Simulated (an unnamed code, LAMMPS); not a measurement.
# Glassy 79TiO2-21SiO2 (mol %) (99 atoms): cost and accuracy of settings, part 3 of 4

One fixed geometry of glassy 79TiO2-21SiO2 (mol %) (99 atoms) is solved on a ladder of settings. A setting counts as converged where the r.m.s. difference of forces stays under 1 % of the r.m.s. force.

unnamed code; Kohn-Sham DFT, PBE, PAW (set soft_2), plane waves.

The cell: 26 Ti, 7 Si and 66 O. The quench rate of 50 K/ps is many orders above laboratory rates. The starting topology of bonds comes from the classical model. The Brillouin zone is sampled at Γ only, in a cell whose shortest periodic width is 11 Å.

So far. Step 6 (Charge +1 (spin polarised)): Forces differ from the reference by 112 meV/Å r.m.s., 11 % of their size. It took 75 s and 31 cycles; the reference's time can't be set against it, since the two runs asked for unlike analyses. The charged cell sits on a uniform background, and 5 levels, counted over both spins, are partly filled, with a moment of 0.88 μB; smearing, self-interaction or a start without moments can each leave the charge so.

### Step 8. Functional HSE06

HSE06 mixes in a quarter of exact exchange at short range, which counters self-interaction, at a higher cost.

This step: Kohn-Sham DFT, HSE06, PAW (set soft_2), plane waves (unnamed code).

input.yaml

```yaml
crystal:
  lattice:
    - [11.37601, 0.0, 0.0]
    - [0.0, 11.37601, 0.0]
    - [0.0, 0.0, 11.37601]
  atoms:
    [... the 99 atom lines of step 3 ...]
kpoints:
  mp_grid: { grid: [1, 1, 1] }
hamiltonian:
  xc: hse06
scf:
  occupations: { method: gaussian, width: 0.025 }
output:
  forces: true
  stress: true
  populations: true
  dos:
    method: { smearing: { sigma: 0.08 } }
    de: 0.1
    projected: { site_lists: { O: [O], Si: [Si], Ti: [Ti] } }
  eigenvalues: true
```

Command:

```bash
$ dft run input.yaml --threads 4 --pin off --max-ram 8192MiB --backend cpu --events-out ev --progress --plain --runs-dir out
```

What it wrote:

```text
Warning: output.stress: scf.convergence.dr2_threshold = 1e-7 eV (the SCF's general default) is looser than the 1.6e-9 eV advised for a printed stress (1e-10 eV for each atom of the cell: 99, of which 16 are counted). What an SCF threshold leaves in a stress goes as its square root, and in the free energy as the threshold itself, and one threshold admits the most on a small cell: [...]
Warning: output.stress: scf.exx.energy_threshold = 1e-6 eV is looser than the 1.6e-7 eV advised for a stress under a hybrid functional (1e-8 eV for each atom of the cell: 99, of which 16 are counted). Every SCF of the exchange loop can meet its threshold on dr2 while the loop round them stops early: [...]
exact exchange: scf.exx.singularity resolves to wigner_seitz, which cuts the screened interaction at the faces of the exchange supercell's Wigner-Seitz cell, so that each pair interacts once, at the shortest of its separations (the periodic images that this leaves out come, [...]
[...]
Crystal: 99 atoms, lattice volume = 1472.210 Å³
Basis set: ecut = 420 eV, 28671 PW (Γ), exchange–correlation on 160×160×160 points (8 copies of the dense FFT grid, shifted against one another)
Bands: 467, of which v1, the nominal top of the filled ones, is band 368 counted from 1 (367 counted from 0)
Symmetry: 1 space group operations
[...]
k-points: 1
[...]
SCF iter   1: F=—  HF=-107007.984765 eV  |F-HF|=—  |Δ(HF+E_count)|=         —  Δρ=4.06e-3  dr2=3.51e-1  ethr=1.77e-3  ⟨swp⟩=6.0  Hψ=1955  notcnv=0
[...]
SCF iter   5: F=—  HF=-107007.963204 eV  |F-HF|=—  |Δ(HF+E_count)|=   2.02e-4  Δρ=3.83e-4  dr2=1.66e-3  ethr=2.13e-6  ⟨swp⟩=6.0  Hψ=984  notcnv=0  defer=1
SCF iter   6: F=-107007.963662 eV  HF=-107007.963598 eV  |F-HF|=6.41e-5  |Δ(HF+E_count)|=   3.93e-4  Δρ=1.50e-4  dr2=2.07e-4  ethr=2.26e-7  ⟨swp⟩=4.0  Hψ=1032  notcnv=0  defer=1
SCF 1 stopped early in 6 iterations: F = -107007.963662 eV  dr2 = 2.07e-4
[...]
Exchange kernel: α = 0.2500, screened, ω = 0.2079 Å⁻¹, Wigner–Seitz truncation, v(0) = 961.0233 eV·Å³, q-mesh 1×1×1, nearest image of the exchange supercell L = 11.38 Å, pair-density grid 60×60×60, without the augmentation charges, whose exchange is taken in its separable form (sized by the pseudopotential files, [...]
Frozen-core exchange: fock
SCF iter   1: F=—  HF=-106991.723993 eV  |F-HF|=—  |Δ(HF+E_count)|=         —  Δρ=2.61e-2  dr2=1.48e1  ethr=2.82e-7  ⟨swp⟩=16.0  Hψ=2891  notcnv=0
[...]
SCF iter   9: F=—  HF=-106988.493834 eV  |F-HF|=—  |Δ(HF+E_count)|=   1.22e-3  Δρ=2.07e-4  dr2=8.08e-4  ethr=1.31e-8  ⟨swp⟩=5.0  Hψ=1602  notcnv=0
SCF iter  10: F=-106988.493635 eV  HF=-106988.493652 eV  |F-HF|=1.69e-5  |Δ(HF+E_count)|=   1.82e-4  Δρ=4.19e-5  dr2=2.84e-5  ethr=1.31e-8  ⟨swp⟩=4.0  Hψ=1305  notcnv=0
SCF 2 stopped early in 10 iterations: F = -106988.493635 eV  dr2 = 2.84e-5
  Residual-converged pass: ⟨swp⟩=3.0  Hψ=1203  notcnv=0  max |occ|·‖R‖ = 5.2e-6 eV (tolerance 6.7e-6 eV)  dr2=2.83e-5  dr2_onsite=3.23e-6  max |Δocc| = 0.0e0
[...]
hybrid outer 1: dexx = +6.384e-1 eV, tail = 1.12e-3 eV
[...]
Frozen-core exchange: fock
SCF iter   1: F=—  HF=-106988.480370 eV  |F-HF|=—  |Δ(HF+E_count)|=         —  Δρ=9.53e-5  dr2=9.07e-5  ethr=7.58e-7  ⟨swp⟩=10.0  Hψ=1293  notcnv=0
[...]
SCF iter   7: F=—  HF=-106988.480382 eV  |F-HF|=—  |Δ(HF+E_count)|=   5.06e-8  Δρ=1.04e-6  dr2=1.46e-8  ethr=1.55e-11 (applied; sched 5.08e-12)  ⟨swp⟩=4.0  Hψ=1200  notcnv=0
SCF iter   8: F=-106988.480382 eV  HF=-106988.480382 eV  |F-HF|=7.86e-10  |Δ(HF+E_count)|=   2.87e-9  Δρ=4.26e-7  dr2=5.52e-9  ethr=1.08e-11 (applied; sched 1.63e-12)  ⟨swp⟩=2.0  Hψ=835  notcnv=0
SCF 3 converged in 8 iterations: F = -106988.480382 eV  dr2 = 5.52e-9
[...]
hybrid outer 2: dexx = +3.134e-5 eV, tail = 2.71e-7 eV, Δε = 4.68e-3 eV (about 7.75e-5 eV left of the loop's levels), ΔF = 1.11e-2 eV/Å (tail 9.62e-4)
[...]
Frozen-core exchange: fock
SCF iter   1: F=—  HF=-106988.480381 eV  |F-HF|=—  |Δ(HF+E_count)|=         —  Δρ=2.12e-6  dr2=7.07e-8  ethr=1.84e-10  ⟨swp⟩=20.0  Hψ=1762  notcnv=1
[...]
SCF iter   2: F=-106988.480381 eV  HF=-106988.480381 eV  |F-HF|=7.90e-9  |Δ(HF+E_count)|=   1.81e-8  Δρ=8.85e-7  dr2=1.13e-8  ethr=1.23e-11 (applied; sched 9.07e-12)  ⟨swp⟩=3.0  Hψ=946  notcnv=0
SCF 4 converged in 2 iterations: F = -106988.480381 eV  dr2 = 1.13e-8
[...]
hybrid SCF converged: 3 outer / 20 inner (+6 warm-up), last move |dexx| = 1.71e-8 eV, tail = 2.55e-8 eV
Stability not checked: this state was not tested for a lower state beside it, because the functional holds exact exchange (a hybrid, or Hartree-Fock), whose exchange loop this test does not read (fock_operator; see scf.lower_state_search)
Free energy (F): -106988.480381 eV
Frozen-core exchange: fock
[...]
Internal energy: -106988.480381 eV  (E = F + TS)
E sigma→0 (E₀):  -106988.480381 eV
Fermi energy:    4.582262 eV
[...]
Σ components = -106988.480381   (vs F -106988.480381, Δ=0.00e0)
--- Forces (eV/Å), atoms counted from 1 ---
  atom   1  Ti     0.10991014    -1.08725441    -0.80254568
  atom   2  Ti     1.77341077    -0.29945204     2.09230993
  atom   3  Ti    -2.36980315     0.83486082     2.00810882
  atom   4  Ti     2.33887189     1.57601941     1.04472321
[...]
atom  99  O      0.23796118    -0.11220068     0.85111476
  max |Σ_I F_I| component: 7.86e-5 eV/Å
--- Stress (GPa, compression-positive) ---
        2.824776      -0.326742       0.256225
       -0.326742       4.686680       0.648258
        0.256224       0.648257       0.950389
  P = ⅓ Tr σ = 2.8206 GPa (28.206 kbar)
--- Band table (eV) ---
[...]
--- Löwdin populations: 99 sites ---
  site symbol       q [e]
     0     Ti     10.4525
     1     Ti     10.4292
     2     Ti     10.4532
[...]
98      O      6.6981
  spilling = 0.005579 (of n_electrons = 736.000000)
```

Run time: 6.2 min. Hardware: 4 threads of AMD EPYC 9R14 (Zen 4), shared host; peak memory 5.7 GiB; 24 min of CPU time.

The program notes that the exchange threshold is loose for the stress and the SCF threshold is loose for the stress.

Forces differ from the reference by 153 meV/Å r.m.s., 15 % of their size; the pressure by -4.8 GPa and the gap by +1.6 eV. It took 6.2 min and 26 cycles; the reference's time can't be set against it, since the two runs asked for unlike analyses.

Numbers from this run:

- free energy: -106988.4804 eV
- free energy per atom: -1080.6917 eV/atom
- SCF cycles: 26
- pressure: 2.821 GPa
- r.m.s. force component: 1.027 eV/Å
- longest force: 4.202 eV/Å
- Fermi energy: 4.582 eV
- gap (highest filled to lowest empty level): 4.313 eV
- spilling of the projection: 0.005579

Length of the force by element and coordination:

```tsv
element	coordination	atoms	mean length of the force (eV/Å)	spread	least	most
O	all	66	1.35	0.608	0.384	2.82
O	2	60	1.37	0.624	0.384	2.82
O	3	6	1.10	0.318	0.575	1.44
Si	all	7	1.82	0.661	0.785	2.71
Ti	all	26	2.18	0.868	0.579	4.20
Ti	4	20	2.09	0.907	0.579	4.20
Ti	5	6	2.47	0.640	1.45	3.48
```

Löwdin charges by element and coordination (they lack the spilled electrons, 0.041 e an atom on average):

```tsv
element	coordination	atoms	mean charge (e)	spread	least	most
O	all	66	-0.725	0.0526	-0.841	-0.609
O	2	60	-0.722	0.0538	-0.841	-0.609
O	3	6	-0.756	0.0206	-0.779	-0.732
Si	all	7	1.78	0.0231	1.75	1.81
Ti	all	26	1.52	0.0337	1.43	1.57
Ti	4	20	1.52	0.0367	1.43	1.57
Ti	5	6	1.51	0.0168	1.47	1.52
```

States in the cell by windows of 1 eV, zero at the Fermi level; the larger projections on atomic orbitals stand beside the total:

```tsv
from (eV)	to (eV)	total	O p	Ti d
-10	-9	5.8	3.8	0.4
-9	-8	6.2	4.1	0.5
-8	-7	19.3	14.1	2.2
-7	-6	61.3	43.7	12.5
-6	-5	95.6	72.7	18.7
-5	-4	79.3	67.5	8.7
-4	-3	76.8	69.7	5.0
-3	-2	49.7	47.1	1.8
-2	2	0.0	0.0	0.0
2	3	33.6	2.4	29.1
3	4	66.8	7.7	53.7
4	5	65.0	11.0	46.3
```

The curve was stored every 0.10 eV, coarse against its broadening of 0.08 eV, so these counts are rough.

Between -26 and -10 eV lie 134 more states.

The stored curve holds about 528 of the 736 electrons; the rest, give or take the few that broadening carries across the Fermi level, lie in deeper levels below its range.

The levels nearest the highest filled one (over half full), pooled over k-points and spins:

```tsv
level less the highest filled one (eV)	occupation
-0.242	2
-0.197	2
-0.150	2
-0.109	2
-0.0405	2
0	2
4.31	0
4.44	0
4.59	0
4.63	0
4.73	0
4.73	0
```

### Step 9. Support functions low

The cell is solved in localised support functions.

This step: Kohn-Sham DFT, PBE, PAW (set soft_2), localised support functions (low) (unnamed code).

Edit input.yaml of step 8 so:

```diff
@@ -10,5 +10,7 @@
 hamiltonian:
-  xc: hse06
+  xc: pbe
 scf:
   occupations: { method: gaussian, width: 0.025 }
+  eigensolver: { kind: { support_functions: { accuracy: low } } }
+  max_iter: 150
 output:
```

What it wrote:

```text
Warning: scf.eigensolver.kind.support_functions: disabling space-group detection — the functions' gradient is summed over unrotated k-points, so no spatial operation reduces the k-mesh or symmetrises the density; time reversal is kept, so that k and −k are solved as one point where they differ and the mesh holds both, and exact exchange and, on two spinor components, a DFT+U term hold to it where the run has them: [...]
settings of this run that can trade accuracy for cost: scf.eigensolver.kind.support_functions; scf.eigensolver.kind.support_functions.accuracy: low [...]
[...]
Crystal: 99 atoms, lattice volume = 1472.210 Å³
Basis set: ecut = 420 eV, 28671 PW (Γ), exchange–correlation on 180×180×180 points (8 copies of the dense FFT grid, shifted against one another)
Bands: 442, of which v1, the nominal top of the filled ones, is band 368 counted from 1 (367 counted from 0)
Symmetry: 1 space group operations
k-points: 1
[...]
SCF iter   1: F=—  HF=-107001.035695 eV  |F-HF|=—  |Δ(HF+E_count)|=         —  Δρ=8.07e-2  dr2=1.96e2  ethr=1.00e-1
[...]
SCF iter  13: F=—  HF=-107008.352830 eV  |F-HF|=—  |Δ(HF+E_count)|=   1.05e-3  Δρ=2.41e-5  dr2=2.24e-5  ethr=1.00e-8  κ⁻¹=4.0e-5(r=7)
SCF iter  14: F=-107008.354433 eV  HF=-107008.354432 eV  |F-HF|=6.29e-7  |Δ(HF+E_count)|=   1.60e-3  Δρ=1.21e-5  dr2=5.08e-6  ethr=3.04e-9
SCF 1 converged in 14 iterations: F = -107008.367956 eV  dr2 = 5.08e-6
[...]
output.dos: on the support functions the solved levels are converged up to 2.892 eV from the Fermi level, so that the curves end at 2.362 eV, below the run's highest bands: a larger scf.n_extra_bands or scf.max_iter (beside forces or a stress its default or more) can extend them
SCF converged after 14 iterations
[...]
Free energy (F): -107008.367956 eV
[...]
Internal energy: -107008.367956 eV  (E = F + TS)
E sigma→0 (E₀):  -107008.367956 eV
Fermi energy:    4.857799 eV
[...]
Σ components = -107008.367956   (vs F -107008.367956, Δ=0.00e0)
--- Forces (eV/Å), atoms counted from 1 ---
  atom   1  Ti    -0.10660712    -1.11072337    -0.58444885
  atom   2  Ti     1.62014528    -0.17503886     1.84109665
  atom   3  Ti    -2.24925344     0.97589890     1.83961491
  atom   4  Ti     2.54530297     1.43283134     0.92906277
[...]
atom  99  O      0.38677254    -0.02821520     0.92935460
  max |Σ_I F_I| component: 2.02e-3 eV/Å
--- Stress (GPa, compression-positive) ---
        7.252082      -0.228387       0.148692
       -0.228387       9.664577       0.374976
        0.148692       0.374974       5.775068
  P = ⅓ Tr σ = 7.5639 GPa (75.639 kbar)
--- Band table (eV) ---
[...]
--- Löwdin populations: 99 sites ---
  site symbol       q [e]
     0     Ti     10.6309
     1     Ti     10.6055
     2     Ti     10.6290
[...]
98      O      6.6191
  spilling = 0.005108 (of n_electrons = 736.000000)
[...]
```

The job ended after 3 min (4 threads; peak memory 5 GiB).

The program notes that the band table was not solved further than the SCF left it and it switched symmetry off.

Keys that differ from the reference: support_functions.accuracy = "low" and scf.max_iter = 150.

Forces differ from the reference by 1.5 meV/Å r.m.s., 0.14 % of their size, well within a tolerance of 1 %; the energy by -5.7 meV/atom. It took 3 min and 14 cycles; the reference's time can't be set against it, since the two runs asked for unlike analyses. The two runs also began from different starting densities, which bears on cycles and time.

### Step 10. Support functions medium

With localised support functions most steps grow linearly with size, though the diagonalisation grows faster unless the density matrix is cut; this run measures error and cost at this size. Besides, the program derives a nominal cutoff of 464 eV for this run, against the reference's 420.

This step: Kohn-Sham DFT, PBE, PAW (set soft_2), localised support functions (medium) (unnamed code).

input.yaml, the sections that differ from step 9:

```yaml
scf:
  occupations: { method: gaussian, width: 0.025 }
  eigensolver: { kind: { support_functions: { accuracy: medium } } }
  max_iter: 150
output:
  forces: true
  stress: true
  populations: true
  dos:
    method: { smearing: { sigma: 0.15 } }
    de: 0.1
    projected: { site_lists: { O: [O], Si: [Si], Ti: [Ti] } }
  eigenvalues: true
# crystal, kpoints, hamiltonian: as in step 9
```

What it wrote:

```text
[...]
Warning: basis.ecutwfc = 464 eV, auto-derived: no grid that the accuracy of the support functions lays serves the files at the lower one that their records recommend; a deck with other species or settings can derive another value
[...]
Crystal: 99 atoms, lattice volume = 1472.210 Å³
Basis set: ecut = 464 eV, 33371 PW (Γ), exchange–correlation on 180×180×180 points (8 copies of the dense FFT grid, shifted against one another)
Bands: 442, of which v1, the nominal top of the filled ones, is band 368 counted from 1 (367 counted from 0)
Symmetry: 1 space group operations
k-points: 1
[...]
SCF iter   1: F=—  HF=-107001.041999 eV  |F-HF|=—  |Δ(HF+E_count)|=         —  Δρ=8.07e-2  dr2=1.96e2  ethr=1.00e-1
[...]
SCF iter  14: F=—  HF=-107008.353986 eV  |F-HF|=—  |Δ(HF+E_count)|=   1.60e-3  Δρ=1.21e-5  dr2=5.08e-6  ethr=3.04e-9  κ⁻¹=3.1e-5(r=7)
SCF iter  15: F=-107008.354641 eV  HF=-107008.354641 eV  |F-HF|=1.33e-8  |Δ(HF+E_count)|=   6.56e-4  Δρ=6.00e-6  dr2=1.24e-6  ethr=6.90e-10
SCF 1 converged in 15 iterations: F = -107008.367493 eV  dr2 = 1.24e-6
[...]
SCF converged after 15 iterations
[...]
Free energy (F): -107008.367493 eV
[...]
Internal energy: -107008.367493 eV  (E = F + TS)
E sigma→0 (E₀):  -107008.367493 eV
Fermi energy:    4.857761 eV
[...]
Σ components = -107008.367493   (vs F -107008.367493, Δ=0.00e0)
--- Forces (eV/Å), atoms counted from 1 ---
  atom   1  Ti    -0.10624003    -1.11030689    -0.58441125
  atom   2  Ti     1.62021242    -0.17521066     1.84118368
  atom   3  Ti    -2.24933470     0.97596616     1.83908550
  atom   4  Ti     2.54519985     1.43293225     0.92903502
[...]
atom  99  O      0.38664131    -0.02840666     0.92931728
  max |Σ_I F_I| component: 2.79e-3 eV/Å
--- Stress (GPa, compression-positive) ---
        7.252155      -0.228405       0.148798
       -0.228405       9.664659       0.374973
        0.148798       0.374973       5.775287
  P = ⅓ Tr σ = 7.5640 GPa (75.640 kbar)
--- Band table (eV) ---
[...]
--- Löwdin populations: 99 sites ---
  site symbol       q [e]
     0     Ti     10.6309
     1     Ti     10.6055
     2     Ti     10.6290
[...]
98      O      6.6190
  spilling = 0.005108 (of n_electrons = 736.000000)
[...]
```

The job ended after 3.1 min (4 threads; peak memory 5 GiB; 12 min of CPU time).

Keys that differ from the reference: support_functions.accuracy = "medium" and scf.max_iter = 150.

Forces differ from the reference by 1.5 meV/Å r.m.s., 0.14 % of their size, well within a tolerance of 1 %; the energy by -5.7 meV/atom. It took 3.1 min and 15 cycles; the reference's time can't be set against it, since the two runs asked for unlike analyses. The two runs also began from different starting densities, which bears on cycles and time.

### Step 11. Own harder PAW set (930 eV)

Another set of potentials is tried, to see how much of the result hangs on them. Both sets freeze the same number of core electrons. Besides, the cutoff goes from 420 to 930 eV.

This step: Kohn-Sham DFT, PBE, PAW (dft set), plane waves (unnamed code).

input.yaml, the sections that differ from step 10:

```yaml
hamiltonian:
  xc: pbe
  pseudopotentials: { kind: paw, source: dft }
scf:
  occupations: { method: gaussian, width: 0.025 }
output:
  forces: true
  stress: true
  populations: intrinsic
  dos:
    method: { smearing: { sigma: 0.15 } }
    de: 0.1
    projected: { site_lists: { O: [O], Si: [Si], Ti: [Ti] } }
  eigenvalues: true
# crystal, kpoints: as in step 10
```

What it wrote:

```text
Ti: projections on atomic orbitals take those of the free atom [Ne] 3s2 3p6 3d2 4s2, of charge +0.00 (hamiltonian.pseudopotentials.projection_atoms); the dataset's partial waves leave at most 3.9e-6 of an orbital's norm unspanned inside its sphere
[...]
Crystal: 99 atoms, lattice volume = 1472.210 Å³
Basis set: ecut = 930 eV, 94617 PW (Γ), exchange–correlation on 256×256×256 points (8 copies of the dense FFT grid, shifted against one another)
Bands: 467, of which v1, the nominal top of the filled ones, is band 368 counted from 1 (367 counted from 0)
Symmetry: 1 space group operations
[...]
k-points: 1
[...]
SCF iter   1: F=—  HF=-107053.945278 eV  |F-HF|=—  |Δ(HF+E_count)|=         —  Δρ=1.11e-1  dr2=1.95e2  ethr=3.10e-3  ⟨swp⟩=7.0  Hψ=1609  notcnv=0  defer=76
[...]
SCF iter  16: F=—  HF=-107009.655460 eV  |F-HF|=—  |Δ(HF+E_count)|=   1.06e-7  Δρ=3.31e-6  dr2=1.87e-7  ethr=1.07e-10  ⟨swp⟩=2.0  Hψ=601  notcnv=0  defer=92
SCF iter  17: F=-107009.655460 eV  HF=-107009.655460 eV  |F-HF|=1.28e-9  |Δ(HF+E_count)|=   4.66e-8  Δρ=1.95e-6  dr2=7.10e-8  ethr=1.36e-11  ⟨swp⟩=13.0  Hψ=2445  notcnv=0
SCF 1 converged in 17 iterations: F = -107009.655460 eV  dr2 = 7.10e-8
[...]
SCF converged after 17 iterations
Free energy (F): -107009.655460 eV
[...]
Internal energy: -107009.655460 eV  (E = F + TS)
E sigma→0 (E₀):  -107009.655460 eV
Fermi energy:    4.810666 eV
[...]
Σ components = -107009.655460   (vs F -107009.655460, Δ=0.00e0)
--- Forces (eV/Å), atoms counted from 1 ---
  atom   1  Ti    -0.10164501    -1.10590111    -0.58354789
  atom   2  Ti     1.62326222    -0.18106869     1.83914576
  atom   3  Ti    -2.24685141     0.97003804     1.83593108
  atom   4  Ti     2.53646354     1.43061516     0.92430050
[...]
atom  99  O      0.38475420    -0.02875512     0.92740432
  max |Σ_I F_I| component: 8.19e-5 eV/Å
--- Stress (GPa, compression-positive) ---
        7.208358      -0.229740       0.151950
       -0.229740       9.599205       0.378166
        0.151950       0.378166       5.722861
  P = ⅓ Tr σ = 7.5101 GPa (75.101 kbar)
--- Band table (eV) ---
[...]
--- intrinsic populations: 99 sites ---
  site symbol       q [e]
     0     Ti     10.6293
     1     Ti     10.6103
     2     Ti     10.6267
[...]
98      O      6.6618
  spilling = 0.000000 (of n_electrons = 736.000000)
```

It took 58 s on 4 threads; peak memory 6.3 GiB; 3.7 min of CPU time.

Keys that differ from the reference: hamiltonian.pseudopotentials.kind = "paw" and hamiltonian.pseudopotentials.source = "dft".

Forces differ from the reference by 5.2 meV/Å r.m.s., 0.50 % of their size; the pressure by -0.069 GPa. It took 58 s and 17 cycles; the reference's time can't be set against it, since the two runs asked for unlike analyses.

(Part 3 of 4 ends here.)

[Logs are printed without paths, hosts, clocks, repeated set-up lines and the standing remarks that a program may print on its own settings, such as how far it seeks lower states.]

[Hosts, paths, dates, database ids (printed as entryN), source tags and the programs' standing remarks are cut or masked in the printed files.]
